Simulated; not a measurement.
The transmission against energy computed for Al wire along [111], 7 atoms a period, Ni in place of one Al.

Level of theory: DFT PBE, plane waves, PAW; transmission of a junction in a wire. Run with cutoff 350 eV, 1×1×4 k-mesh, Fermi-Dirac occupations, smearing width 0.05 eV, collinear spin, defect Ni in place of one Al, PAW set soft 2, starting moments on Al and Ni, summing to 0.48 μB. The run is spin-polarised, with a total moment of 1.09 μB a cell (absolute 1.30). The program's warnings: cutoff below recommended and xc potential rough in thin density. The program calls the step of the lead's Hamiltonian too large. The largest term of its error estimate for the conductance is 20 %.

Table of transmission by energy, zero at the Fermi level:

```csv
energy (eV),spin up,spin down
-1.26,0.00648,1.6e-4
-1.19,0.672,0.912
-1.12,0.644,0.963
-1.05,1.35,1.50
-0.98,1.53,1.62
-0.94,1.56,1.67
-0.91,1.54,1.70
-0.84,1.33,1.64
-0.77,0.901,1.30
-0.70,0,0.0494
-0.63,0,0
-0.59,0,0
-0.53,1.28,1.26
-0.46,1.49,1.50
-0.39,1.21,1.53
-0.32,1.39,1.36
-0.28,1.46,1.14
-0.24,1.04,0.971
-0.17,1.88,1.54
-0.10,1.85,1.73
-0.04,1.84,1.75
0.00,1.83,1.74
0.04,1.83,1.72
0.10,1.82,1.59
0.17,1.81,1.65
0.24,1.81,1.90
0.32,1.85,1.89
0.39,1.86,1.88
0.46,1.88,1.89
0.53,1.92,1.92
0.59,1.97,1.97
0.63,0.925,1.48
0.70,2.01,1.99
0.77,0.376,0.614
0.84,0.121,0.636
0.91,0.141,0.294
0.98,0,0
1.05,0,0
1.12,0.0693,0.166
1.19,0.187,0.121
1.26,0.303,0.269
```

**Question.** What does this show?

The transmission at the Fermi level comes to 1.83 (spin up) and 1.74 (spin down). Each channel passes at most one electron wave, so a value between whole numbers means that at least one channel is partly reflected.

The run (SCF, transmission and DOS, PBE, spin-polarised, Al27Ni, 28 atoms, k-mesh 1×1×4, cutoff 350 eV) took 5.3 min on 4 threads of Arm Neoverse V1, shared host.

[Logs are printed without paths, hosts, clocks, repeated set-up lines and the standing remarks that a program may print on its own settings, such as how far it seeks lower states.]

[Hosts, paths, dates, database ids (printed as entryN), source tags and the programs' standing remarks are cut or masked in the printed files.]
